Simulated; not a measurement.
# Te2Pd monolayer (1T) under uniaxial strain along the armchair direction, normal to a, with the width clamped, part 3 of 3

Aim: how do the optical modes of Te2Pd monolayer (1T) shift and split under this strain?

DFT PBEsol, scalar-relativistic, plane waves, PAW; PAW set soft_1.

So far, highest optical mode at the zone centre (no LO-TO term) (cm⁻¹): step 5 (modes at rest) 205; step 7 (strain -1 %) 207.

### 8. A member of the series: uniaxial strain of +5 % along the armchair direction, normal to a, with the width clamped (continued)

Step by step:

```tsv
step	energy less that of the first step (eV)	largest force component (eV/Å)
1	0.0000	0.0938
2	0.0072	0.2723
3	-0.0012	0.0063
4	-0.0012	0.0028
5	-0.0012	0.0000
```

Relaxation step 2 was tried and not accepted.

The run keeps the 4 symmetry operations that it works with, so distortions that break them were not tested.

The atoms that moved most (Å):

```tsv
atom	dx	dy	dz	length
Te2	0.000	-0.006	-0.011	0.012
Te3	0.000	0.006	0.011	0.012
```

Final coordinates:

```
Pd Te
1.0
     3.96436    0.00000    0.00000
    -1.98218    3.60490    0.00000
     0.00000    0.00000   30.42400
Pd Te
1 2
Direct
  0.00000 0.00000 0.32869
  0.32853 0.65706 0.37178
  0.67147 0.34294 0.28560
```

This step gave:

```yaml
gap_on_the_k_mesh: 0.2369 eV
area_per_atom: 4.764 Å²
```

The largest force component left is 0.047 meV/Å.

### 9. Zone-centre modes of the member: uniaxial strain of +5 % along the armchair direction, normal to a, with the width clamped

The zone-centre modes follow for uniaxial strain of +5 % along the armchair direction, normal to a, with the width clamped.

File input.yaml:

```yaml
crystal:
  lattice:
    - [3.964364127, 0.0, 0.0]
    - [-1.9821820635, 3.6049020459, 0.0]
    - [0.0, 0.0, 30.424]
  atoms:
    - { symbol: Pd, position: [0.0, 0.0, 0.328687878] }
    - { symbol: Te, position: [0.3285294402, 0.6570588804, 0.3717759952] }
    - { symbol: Te, position: [0.6714705598, 0.3429411196, 0.2855997608] }
  periodic: [true, true, false]
kpoints:
  mp_grid: { grid: [12, 12, 1] }
hamiltonian:
  xc: pbesol
  pseudopotentials: { kind: paw, paw: { folder: soft_1 }, xc_functional: pbe }
scf:
  occupations: { method: gaussian, width: 0.02 }
output:
  eigenvalues: true
phonons:
  method: dfpt
```

Started as:

```bash
dft run input.yaml --threads 4 --pin off --max-ram 16384MiB --backend cpu --events-out ev --progress --plain --runs-dir out
```

Numbers of over 12 decimals in the logs are rounded to 6 here.

Output:

```text
[...]
Crystal: 3 atoms, lattice volume = 434.794 Å³
Basis set: ecut = 420 eV, 8487 PW (Γ), exchange–correlation on 60×60×432 points (8 copies of the dense FFT grid, shifted against one another)
Bands: 30, of which v1, the nominal top of the filled ones, is band 25 counted from 1 (24 counted from 0)
Symmetry: 4 space group operations
[...]
k-point 42: bands = [... 21 lower, -7.7870, -7.2574, -6.8882, -5.7916, -4.2824, -3.5570, 0.3906, 0.7451, ... 1 higher]
  ° read free of the cell's end (the report's vacuum.weakly_bound_levels)
[...]
ASR residual: 3.669e-5 → 0.000e0 eV/Å²; symmetrization residual: 4.168e-5 eV/Å²
[...]
ASR residual per site (eV/Å²): 3.67e-5 2.98e-5 1.94e-5
  Γ frequencies (cm⁻¹): 0.00 0.00 0.00 115.44 120.56 137.99 179.95 187.73 196.52
[...]
[key lines of the parts left out:]
SCF converged after 14 iterations
Free energy (F): -20710.483793 eV
Fermi energy:    -4.489985 eV
```

Run time: 54 s. Hardware: 4 threads of AMD EPYC 9R45, shared host; peak memory 2.1 GiB.

Numbers from this step:

* gap on the k-mesh: 0.2368 eV
* sum-rule residual before enforcement: 3.67e-5 eV/Å²
* highest optical mode at the zone centre (no LO-TO term): 196.5 cm⁻¹
* lowest optical zone-centre mode: 115.4 cm⁻¹

Without the LO-TO term. Patterns of degenerate modes are one choice out of their space. Modes at Γ, with each element's share of the kinetic energy:

```tsv
mode	frequency (cm⁻¹)	symmetry	Pd %	Te %
1	0.0	acoustic	29	71
2	0.0	acoustic	29	71
3	0.0	acoustic	29	71
4	115.4	Ag	0	100
5	120.6	Bg	0	100
6	138.0	Ag	0	100
7	179.9	Bu	71	29
8	187.7	Au	71	29
9	196.5	Bu	71	29
```

The lowest optical mode is real, 115 cm⁻¹, and the highest lies at 196.5 cm⁻¹.

Between step 5 and this run (strain 5 %) the value for the highest optical mode at the zone centre (no LO-TO term) moves from 205 cm⁻¹ to 197 cm⁻¹ (-4 %).

### 10. All members side by side

The members are set side by side, also those not shown above.

Energies are extrapolated to zero smearing, and E0 is that at rest; members with a gap under 0.05 eV are left out; the cell is clamped and the atoms are relaxed. State of the crystal along the series:

```tsv
strain (%)	E - E0 (meV/atom)	gap on mesh (eV)
-1	0.749	0.1261
0	0	0.2424
1	0.7434	0.2625
2	2.939	0.2808
3	6.545	0.2691
4	11.51	0.2536
5	17.77	0.2369
```

Optical modes are counted from below at rest and tracked from member to member by their patterns, and modes that stay within 0.3 cm⁻¹ of each other stand once; labels, where given, are those at rest, then, where named, those of the strained cell; members with a gap under 0.05 eV are left out; the cell is clamped and the atoms are relaxed. Optical modes along the series:

```tsv
strain (%)	optical mode 1 Eg to Ag single part (cm⁻¹)	optical mode 2 Eg to Bg single part (cm⁻¹)	optical mode 3 A1g to Ag (cm⁻¹)	optical mode 4 Eu to Bu single part (cm⁻¹)	optical mode 5 Eu to Au single part (cm⁻¹)	optical mode 6 A2u to Bu (cm⁻¹)
-1	122.9	122.2	142.1	204.2	203.4	207
0	122.1	122.1	141.6	201.3	201.3	205.1
1	121.1	122	141.1	197.8	199.1	203.4
2	120	121.7	140.5	193.8	196.6	201.8
3	118.6	121.4	139.8	189.4	193.9	200.2
4	117.1	121	138.9	184.8	190.9	198.4
5	115.4	120.6	138	179.9	187.7	196.5
```

Value and slope at zero strain of a cubic (a lower polynomial where under five rows exist) through the rows within 2 % of rest. Slopes at rest:

```tsv
mode	frequency (cm⁻¹)	shift per percent of strain (cm⁻¹)
optical mode 1 Eg to Ag single part	122.1	-0.9
optical mode 2 Eg to Bg single part	122.1	-0.12
optical mode 3 A1g to Ag	141.6	-0.49
optical mode 4 Eu to Bu single part	201.3	-3.2
optical mode 5 Eu to Au single part	201.4	-2.17
optical mode 6 A2u to Bu	205.1	-1.77
```

### 11. Summary of results

```
members                                                          : 7
highest optical mode at the zone centre (no LO-TO term), at rest : 205.1 cm⁻¹
optical mode 3 A1g to Ag, shift per percent                      : -0.49 cm⁻¹
optical mode 4 Eu to Bu single part, shift per percent           : -3.20 cm⁻¹
optical mode 5 Eu to Au single part, shift per percent           : -2.17 cm⁻¹
optical mode 6 A2u to Bu, shift per percent                      : -1.77 cm⁻¹
```

What this shows: The strain lowers the symmetry: the level at 201.3 cm⁻¹ splits, into 179.9 and 187.7 cm⁻¹ at +5 %. Within 2 % of rest optical mode 2 Eg to Bg single part bends away from a straight line, so a single slope holds only near rest. The fastest shift in the table of slopes is -3.2 cm⁻¹ for each percent (optical mode 4 Eu to Bu single part). The width is clamped, so the contraction across the strain that a free sheet shows is left out. The gap on the mesh falls to 0.13 eV within the series. At strain (%) -3 and -2 the gap on the mesh is under 0.05 eV, where mesh and smearing no longer suit, so these members are left out. These are harmonic frequencies at zero temperature: anharmonic shifts, linewidths and thermal expansion are left out. Spin-orbit coupling is left out, which can matter for the heavy elements here. The starting cell was built on a prototype and not taken from a measurement. The PAW files were made for PBE; the program adapts parts of them to the functional of the run, but their partial waves stay those of PBE, an approximation that was not tested in this session. Only the zone centre was solved, so an instability at another wavevector cannot show here. In a sheet the LO-TO splitting vanishes at the zone centre, so no such term is missing here.

[Logs are printed without paths, hosts, clocks, repeated set-up lines and the standing remarks that a program may print on its own settings, such as how far it seeks lower states.]

[Hosts, paths, dates, database ids (printed as entryN), source tags and the programs' standing remarks are cut or masked in the printed files.]
